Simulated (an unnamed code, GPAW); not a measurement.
# Mg/Ti(0001): simulated STM images, part 2 of 3

Aim: Tersoff-Hamann images of Mg/Ti(0001) at several biases.

GPAW 26.7.0 and the unnamed code; unnamed-code plane waves; slab in vacuum with a dipole correction, relaxation; PAW set soft_1 (the session's first sound run).

So far, lower work function (eV): step 2 (relaxation) 4.41.

### 3. Plane waves, PBE

The work function is the vacuum plateau of the electrostatic potential less the Fermi level; a dipole layer lets the two faces have plateaus of their own.

This step: GPAW, PAW setups; slab in vacuum (GPAW 26.7.0).

Input file run.py:

```python
import json
import numpy as np
from ase import Atoms
from ase.dft.stm import STM
from gpaw import GPAW, PW

slab = Atoms(
    ['Ti', 'Ti', 'Ti', 'Ti', 'Ti', 'Ti', 'Ti', 'Ti', 'Ti', 'Ti', 'Ti', 'Ti', 'Ti', 'Ti', 'Ti', 'Ti', 'Mg'],
    positions=[
        [2.95000, 1.70318, 9.00000],
        [-0.00000, 0.00000, 11.34230],
        [2.91589, 1.72296, 13.74908],
        [0.01321, -0.01080, 15.88943],
        [4.42500, 4.25796, 9.00000],
        [1.47500, 2.55477, 11.34230],
        [4.42500, 4.25629, 13.66866],
        [1.47500, 2.55216, 16.09228],
        [5.90000, 1.70318, 9.00000],
        [2.95000, 0.00000, 11.34230],
        [5.93411, 1.72296, 13.74908],
        [2.93679, -0.01080, 15.88943],
        [7.37500, 4.25796, 9.00000],
        [4.42500, 2.55477, 11.34230],
        [7.37500, 4.21489, 13.74597],
        [4.42500, 2.57021, 15.89380],
        [1.47500, -0.84312, 18.25400]],
    cell=[[5.9, 0.0, 0.0], [2.95, 5.10955, 0.0], [0.0, 0.0, 27.8221]],
    pbc=[True, True, False])

slab.calc = GPAW(mode=PW(400), xc='PBE', kpts={'size': (6, 6, 1), 'gamma': True},
                 occupations={'name': 'fermi-dirac', 'width': 0.1}, nbands='200%',
                 convergence={'density': 1e-05}, maxiter=200,
                 poissonsolver={'dipolelayer': 'xy'},
                 symmetry={'tolerance': 1e-3}, txt='slab.txt')
result = {}
energy = slab.get_potential_energy()
fermi = slab.calc.get_fermi_level()
v = slab.calc.get_electrostatic_potential().mean((0, 1)) - fermi
n = slab.calc.get_pseudo_density().mean((0, 1))
L = slab.cell[2, 2]
z = np.arange(len(v)) * L / len(v)
low, high = slab.positions[:, 2].min(), slab.positions[:, 2].max()
below, above = np.interp([low - 6.8, high + 6.8], z, v)
slopes = [np.interp(x, z, np.gradient(v, z)) for x in (low - 6.8, high + 6.8)]
eps = np.array([[slab.calc.get_eigenvalues(k, s) for k in range(len(slab.calc.get_ibz_k_points()))]
                for s in range(slab.calc.get_number_of_spins())]) - fermi
top, bottom = eps[eps < 0].max(), eps[eps > 0].min()
dipole = slab.get_dipole_moment()[2]
print(f'energy {energy:.4f} eV, Fermi level {fermi:.4f} eV, dipole {dipole:.5f} e A')
print(f'potential 6.8 A off the faces, from the Fermi level: lower {below:.4f} eV, upper {above:.4f} eV')
print(f'slope of the potential there: lower {slopes[0]:.5f}, upper {slopes[1]:.5f} eV/A')
print(f'nearest levels on the mesh: {top:.4f} and {bottom:.4f} eV')
print('magnetic moment', round(slab.get_magnetic_moment(), 3))
result.update(energy=energy, fermi=fermi, dipole=dipole, below=below, above=above, slopes=slopes, edges=[top, bottom],
              z=z.tolist(), v=v.tolist(), n=n.tolist(), positions=slab.positions.tolist(),
              forces=slab.get_forces(apply_constraint=False).tolist(), moments=slab.get_magnetic_moments().tolist())

# Images need the states of the whole zone, up to time reversal
slab.calc = slab.calc.fixed_density(symmetry={'point_group': False}, txt='states.txt', nbands='290%',
                                    convergence={'bands': 'CBM+1.8'})
stm = STM(slab)
result['stm'] = []
for bias in [-2.0, -1.0, 1.5]:
    height = high + 4.0
    current = stm.get_averaged_current(bias, height)
    x, y, h = stm.scan(bias, current)
    i, f = divmod(height / L * stm.ldos.shape[2], 1)
    I = abs((1 - f) * stm.ldos[:, :, int(i)] + f * stm.ldos[:, :, int(i) + 1])
    print(f'bias {bias} V: mean current at 4.0 A {current:.4e}, corrugation {np.ptp(h):.4f} A')
    result['stm'].append(dict(bias=bias, current=current, h=(h - high).tolist(), I=I.tolist()))
json.dump(result, open('result.json', 'w'))
```

Run with:

```sh
OMP_NUM_THREADS=1 OPENBLAS_NUM_THREADS=1 python run.py
```

Log:

```text
energy -100.0383 eV, Fermi level 0.6418 eV, dipole 0.22890 e A
potential 6.8 A off the faces, from the Fermi level: lower 4.4159 eV, upper 3.0424 eV
slope of the potential there: lower 0.00013, upper 0.00056 eV/A
nearest levels on the mesh: -0.0002 and 0.0001 eV
magnetic moment 0.0
bias -2.0 V: mean current at 4.0 A 1.9543e-05, corrugation 0.6497 A
bias -1.0 V: mean current at 4.0 A 1.2692e-05, corrugation 0.5970 A
bias 1.5 V: mean current at 4.0 A 2.8326e-04, corrugation 1.0519 A
```

This step gave:

| Property | Result |
| --- | --- |
| dipole along the normal | 0.2289 e·Å |
| levels nearest the Fermi level on the mesh | -2.28e-4, 6.56e-5 eV from the Fermi level |
| upper work function | 3.042 eV |
| lower work function | 4.416 eV |
| corrugation -2 | 0.6497 Å |
| corrugation -1 | 0.5970 Å |
| corrugation 1.5 | 1.052 Å |

The electrostatic potential energy of an electron (without an applied field's), less the Fermi level, planar mean oscillates, so the rows of the table below give means over windows of 2.37 Å about each position, cut where the curve ends. Its maxima inside the range that stand out by 2 % of the span (Å: eV): 1.5: 4.42, 10.2: -0.196, 12.6: -0.149, 14.8: -1.15, 17.5: 1.59. Its minima: 9.0: -19.6, 11.3: -19.5, 13.7: -19.3, 16.0: -19.0, 18.2: -0.338.

Electrostatic potential energy of an electron (without an applied field's), less the Fermi level, planar mean against z; means over each step:

```csv
z (Å),"electrostatic potential energy of an electron (without an applied field's), less the Fermi level, planar mean (eV)"
1.19,4.36
3.56,4.41
5.93,4.26
8.29,-6.63
10.67,-8.25
13.04,-8.11
15.41,-8.82
17.77,0.122
20.14,2.72
22.52,3.04
24.89,3.04
27.25,3.08
```

The pseudo valence density, planar mean oscillates, so the rows of the table below give means over windows of 2.37 Å about each position, cut where the curve ends. Its maxima inside the range that stand out by 2 % of the span (Å: e/Å³): 9.1: 1.59, 11.3: 1.62, 13.8: 1.57, 15.9: 1.54, 18.3: 0.436. Its minima: 10.1: 0.193, 12.6: 0.182, 14.8: 0.217, 17.5: 0.0745.

Pseudo valence density, planar mean against z; means over each step:

```csv
z (Å),"pseudo valence density, planar mean (e/Å³)"
3.56,2.2e-5
5.93,0.00426
8.29,0.574
10.67,0.676
13.04,0.672
15.41,0.700
17.77,0.195
20.14,0.00618
22.52,6.4e-5
```

Tip height over the top atom over a1 and a2. Sample bias -2 V, constant current at the mean current 4.0 Å over the top atom.

Ten even steps from '0' (3.67 Å) to '9' (4.32 Å), each cell a mean:
```
6678889999988766543221122345
5677899999998876654322222344
5677889999999887654432222234
4567789999999987765433222233
3456788999999988766543221123
3445677899999988776543221112
2344567788999888776543221111
1223456677888887776543321101
0112345567777777766543321100
0011234455666776665543221000
0001122344555666555443221100
0000111233444455444433221100
0000111122333344433332221110
1111111112222333333222221111
2222222222222222222222222222
3333333222221111111111122222
3444444333322211111111122233
4455555544433221111111122334
5566666665544322111111122344
5667777776655433221111122344
6677778877766544322111122345
6677888888877655432211122345
```
Columns: a1 from 0 to 0.964; rows upwards: a2 from 0 to 0.964.

Local density of states summed over the bias window over a1 and a2. Sample bias -2 V, constant height 4.0 Å over the top atom.

Ten even steps from '0' (1.13 × 1e-5 arbitrary) to '9' (3.98 × 1e-5 arbitrary), each cell a mean:
```
3456778888876543321100001122
3456788999987654322110001112
3345678999998765432211000112
2345678999999876543211000011
1234567899999876543221100001
1123456788998876554321100000
0122345667888776554321100000
0011234456677766544321100000
0001122344555555543321100000
0000012233444444433221100000
0000001122333333332221100000
0000000111122222222211100000
0000000001111122211111000000
0000000000011111111111000000
0000000000000000000000000000
1111111111000000000000000111
1222222111111000000000001111
2223333222211100000000001112
2334444433222110000000001122
3344555554433211000000001122
3455666665544322110000001123
3456677777665432211000001123
```
Columns: a1 from 0 to 0.964; rows upwards: a2 from 0 to 0.964.

Tip height over the top atom over a1 and a2. Sample bias -1 V, constant current at the mean current 4.0 Å over the top atom.

Values in Å, 12 rows by 16 columns, each cell a mean:
```
4.08 4.14 4.20 4.24 4.26 4.26 4.23 4.18 4.11 4.03 3.96 3.90 3.86 3.87 3.92 3.98
4.03 4.12 4.18 4.24 4.28 4.29 4.28 4.24 4.17 4.10 4.02 3.94 3.88 3.86 3.88 3.94
3.96 4.05 4.13 4.19 4.25 4.28 4.28 4.26 4.20 4.14 4.06 3.97 3.89 3.84 3.83 3.88
3.86 3.95 4.03 4.12 4.18 4.22 4.24 4.23 4.20 4.15 4.08 4.00 3.90 3.82 3.79 3.79
3.77 3.84 3.92 4.00 4.08 4.13 4.16 4.17 4.16 4.13 4.07 4.00 3.91 3.82 3.76 3.74
3.71 3.75 3.81 3.89 3.96 4.02 4.06 4.09 4.09 4.07 4.03 3.97 3.90 3.82 3.76 3.71
3.72 3.73 3.76 3.80 3.86 3.91 3.95 3.97 3.99 3.98 3.96 3.93 3.88 3.82 3.78 3.74
3.79 3.79 3.79 3.80 3.82 3.85 3.87 3.89 3.90 3.90 3.90 3.89 3.87 3.84 3.81 3.80
3.88 3.89 3.89 3.89 3.88 3.87 3.86 3.85 3.85 3.85 3.85 3.85 3.85 3.86 3.87 3.87
3.98 4.00 4.02 4.01 3.99 3.97 3.94 3.90 3.86 3.84 3.82 3.83 3.85 3.88 3.91 3.95
4.04 4.09 4.11 4.12 4.11 4.08 4.04 3.99 3.92 3.88 3.85 3.83 3.85 3.88 3.93 3.98
4.08 4.14 4.17 4.19 4.20 4.18 4.14 4.09 4.02 3.95 3.89 3.86 3.85 3.88 3.93 4.00
```
Columns: a1 from 0 to 0.964; rows upwards: a2 from 0 to 0.964.

Local density of states summed over the bias window over a1 and a2. Sample bias -1 V, constant height 4.0 Å over the top atom.

Ten even steps from '_' (0.76 × 1e-5 arbitrary) to '@' (2.33 × 1e-5 arbitrary), each cell a mean:
```
==++++**##%%%%%%%%%%%%##****++==--::::............::::--
--==++**##%%@@@@@@@@@@%%####**++==--::::..........::::--
--==++**##%%@@@@@@@@@@@@%%##**++++==--::::..........::::
::--==++**##%%@@@@@@@@@@@@%%##**++==--::::............::
::----==++**##%%@@@@@@@@@@%%##****++==--::......____....
..::----==++**##%%%%@@@@@@%%####**++==--::....________..
....::----==++**####%%%%%%%%##****++==--::::..__________
____..::::--==++++**##########**++++==--::::..__________
______....::----==++++********++++====--::::..__________
________....::::--======++++++++====----::::..__________
__________....::::------==========----::::....__________
______________....::::::::----------::::::....__________
________________......::::::::::::::::::......__________
__________________..............................________
________________....................................____
........................................................
::::::::::::::::::....................................::
::--------------::::::::..........................::::::
----==============----::::::......................::::::
--====++++++++++++++====--::::....................::::--
====++++************++++==----::::................::::--
==++++**############****++====--::::..............::::--
```
Columns: a1 from 0 to 0.964; rows upwards: a2 from 0 to 0.964.

Tip height over the top atom over a1 and a2. Sample bias 1.5 V, constant current at the mean current 4.0 Å over the top atom.

Ten even steps from '0' (3.40 Å) to '9' (4.44 Å), each cell a mean:
```
6778899999988776543321122345
6778899999999887654332222345
5678899999999987765432222345
5677899999999988776543222234
4567789999999998876544322233
3456778999999998876654322223
3445677889999998877654322112
2334566788888888877654332111
1223455677788887776654332111
1112344566677777766554332110
0011233455566666665544332110
0011122334445555555443322111
1111112223334444444333322111
2222222222223333333322222222
3333332222222222222222222222
3444443333222111111111122233
4455555444332111000001122334
5556666555443211000000122344
5666777666554332100000123345
6677777777665543210000123345
6777888888776654321100123345
6778889998887765432111123345
```
Columns: a1 from 0 to 0.964; rows upwards: a2 from 0 to 0.964.

Local density of states summed over the bias window over a1 and a2. Sample bias 1.5 V, constant height 4.0 Å over the top atom.

Ten even steps from '0' (1.51 × 1e-4 arbitrary) to '9' (6.08 × 1e-4 arbitrary), each cell a mean:
```
3456788888876543221100000112
3456788999987654322110000112
2345788999998765432111000112
2345678999999876543211000011
2234567899999876543221100011
1223456788998877654321100001
1122345677888876654321100000
0112234456677766544322110000
0001123344555655543322110000
0000112233444444433221110000
0000011122333333332221110000
0000000111122222222211100000
0000000001111111111111100000
0000000000001111111110000000
1111110000000000000000000000
1111111111000000000000000011
1222222211110000000000000111
2233333222111000000000000112
2334444433221110000000001112
3344555554432211000000001122
3445666665543321100000001122
3456677777655432110000001122
```
Columns: a1 from 0 to 0.964; rows upwards: a2 from 0 to 0.964.

Force by atom:

```csv
atom,x (eV/Å),y (eV/Å),z (eV/Å),size
Ti1,0.014,-0.009,0.567,0.568
Ti2,-0.053,0.031,-0.624,0.627
Ti3,-0.001,-0.004,-0.013,0.013
Ti4,0.000,0.002,0.023,0.023
Ti5,0.000,0.001,0.538,0.538
Ti6,0.000,-0.003,-0.435,0.435
Ti7,0.000,0.002,0.001,0.002
Ti8,0.000,0.001,0.018,0.018
Ti9,-0.014,-0.009,0.567,0.568
Ti10,0.053,0.031,-0.624,0.627
Ti11,0.001,-0.004,-0.013,0.013
Ti12,0.000,0.002,0.023,0.023
Ti13,0.000,0.017,0.566,0.567
Ti14,0.000,-0.061,-0.620,0.623
Ti15,0.000,0.005,-0.006,0.007
Ti16,0.000,-0.001,0.020,0.020
Mg17,0.000,0.001,0.007,0.007
```

The potential is flat to 5.6e-4 eV/Å where it is read, so the vacuum is wide enough. The geometry is the other program's minimum; here the largest force on a free atom is 0.023 eV/Å.

[end of part 2 of 3]

[Logs are printed without paths, hosts, clocks, repeated set-up lines and the standing remarks that a program may print on its own settings, such as how far it seeks lower states.]

[Hosts, paths, dates, database ids (printed as entryN), source tags and the programs' standing remarks are cut or masked in the printed files.]
